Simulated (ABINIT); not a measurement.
An input for ABINIT 10.8.3 (ZnCdTeSe (zincblende [001] superlattice) (Pmm2)):

The structure was built from a prototype and need not be the compound's stable phase.

```
acell 3*1.0 Angstrom
rprim 
  4.250159017982 0.000000000000 -0.000000000000
  -0.000000000000 4.227169751427 0.000000000000
  -0.000000000000 0.000000000000 12.014807160760
ntypat 4
znucl 48 34 30 52
natom 8
typat 1 2 1 2 3 4 3 4
xred 
  0.000000000000 0.000000000000 0.070899419559
  0.500000000000 0.000000000000 0.196047626200
  0.500000000000 0.500000000000 0.322379220417
  0.000000000000 0.500000000000 0.448036057959
  0.000000000000 0.000000000000 0.553575146262
  0.500000000000 0.000000000000 0.677016734037
  0.500000000000 0.500000000000 0.802030733242
  0.000000000000 0.500000000000 0.925064580724
pp_dirpath "pseudos"
pseudos "Cd.upf, Se.upf, Zn.upf, Te.upf"
ecut 48
ngkpt 2 2 1
nshiftk 1
shiftk 0 0 0
kptopt 1
chksymbreak 0
istwfk *1
occopt 1
irdwfk 1
optdriver 3
nband 221
ecuteps 4
inclvkb 2
awtr 1
symchi 1
indata_prefix "in"
outdata_prefix "out"
tmpdata_prefix "tmp"
```

```sh
OMP_NUM_THREADS=1 mpirun -n 4 abinit run.abi > log
```

Estimate wall time and host memory on 4 MPI ranks of Intel Xeon Platinum 8488C (Sapphire Rapids), shared host.

It took 7 min; on shared hardware allow 3.5 min to 14 min. Peak host memory was 5.5 GiB.

[Paths, hosts, dates, memory and timing lines, banners, echoed tables and standing remarks are left out of the program output.]

[Logs are printed without paths, hosts, clocks, repeated set-up lines and the standing remarks that a program may print on its own settings, such as how far it seeks lower states.]

[Runs of the session that timed out or met a known fault of the program may be left out.]

[Hosts, paths, dates, database ids (printed as entryN), source tags and the programs' standing remarks are cut or masked in the printed files.]

[G0W0 gaps are taken among the corrected bands and points alone; a level outside them can change the order at an edge.]

[Where the unnamed code stands beside ABINIT at settings called matched, ABINIT's density can come from a denser mesh and the files from another edition; pairs whose starting gaps differed by over 0.03 eV were left out, so agreement reads better than it is.]
